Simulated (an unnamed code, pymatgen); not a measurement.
**Powder patterns of YSi2Mo2 with pymatgen**

Wanted: positions, intensities and indices of the lines of YSi2Mo2. The structure is made up (other elements in a known structure type) and was relaxed with DFT (PBEsol) in that symmetry; it need not be stable.

Library: pymatgen 2026.9.24; kinematic powder neutron diffraction, constant wavelength, bound coherent scattering lengths of natural elements, Lorentz factor 1/(sin² θ cos θ), nuclear scattering alone.

## Run 1: neutrons of λ = 2.41 Å

Contents of run.py:

```python
from pymatgen.analysis.diffraction.neutron import NDCalculator
from pymatgen.core import Lattice, Structure

s = Structure.from_spacegroup(
    "I4/mmm", Lattice.tetragonal(3.92958, 11.11483),
    ["Mo", "Y", "Si"],
    [[0.5, 0, 0.25],
     [0, 0, 0],
     [0.5, 0.5, 0.10715]], tol=1e-3)
print(s.composition.formula, "|", len(s), "sites | density %.3f g/cm^3" % s.density)
calc = NDCalculator(wavelength=2.41)
pat = calc.get_pattern(s, two_theta_range=(0, 90))
print("2theta      d       I   hkl x multiplicity")
for tt, d, i, hkls in zip(pat.x, pat.d_hkls, pat.y, pat.hkls):
    if i >= 0.5:
        print("%7.3f %7.4f %7.2f  " % (tt, d, i) + " ".join("(" + " ".join(map(str, h["hkl"])) + ")x%d" % h["multiplicity"] for h in hkls))
```

```console
$ python run.py
```

```text
Y2 Si4 Mo4 | 10 sites | density 6.520 g/cm^3
2theta      d       I   hkl x multiplicity
 25.046  5.5574    3.11  (0 0 2)x2
 37.961  3.7049    0.62  (1 0 1)x8
 51.399  2.7787   10.74  (0 0 4)x2
 51.401  2.7786    0.78  (1 1 0)x4
 53.104  2.6957   27.96  (1 0 3)x8
 58.005  2.4853  100.00  (1 1 2)x8
 75.655  1.9648   22.60  (1 1 4)x8
 75.657  1.9648   56.71  (2 0 0)x4
 77.041  1.9348   32.06  (1 0 5)x8
 81.156  1.8525    3.55  (0 0 6)x2
 81.158  1.8524    1.77  (2 0 2)x8
```

Time and hardware: 1.1 s on 4 threads of AMD EPYC 9R14 (Zen 4), on a shared host, peak memory 0.16 GiB.

11 lines are printed; the strongest is 112 at 58.01° (d = 2.485 Å).

**Reading.** The cell of run 1 is tetragonal, I4/mmm. All indices obey h+k+l=2n, so the lattice is body-centred (I). The space group sets no further condition on zones or rows. Absences alone leave I4, I-4, I4/m, I422, I4mm, I-4m2, I-42m and I4/mmm; intensities must choose among them.

[Logs are printed without paths, hosts, clocks, repeated set-up lines and the standing remarks that a program may print on its own settings, such as how far it seeks lower states.]

[A formula made up here can match a known compound.]
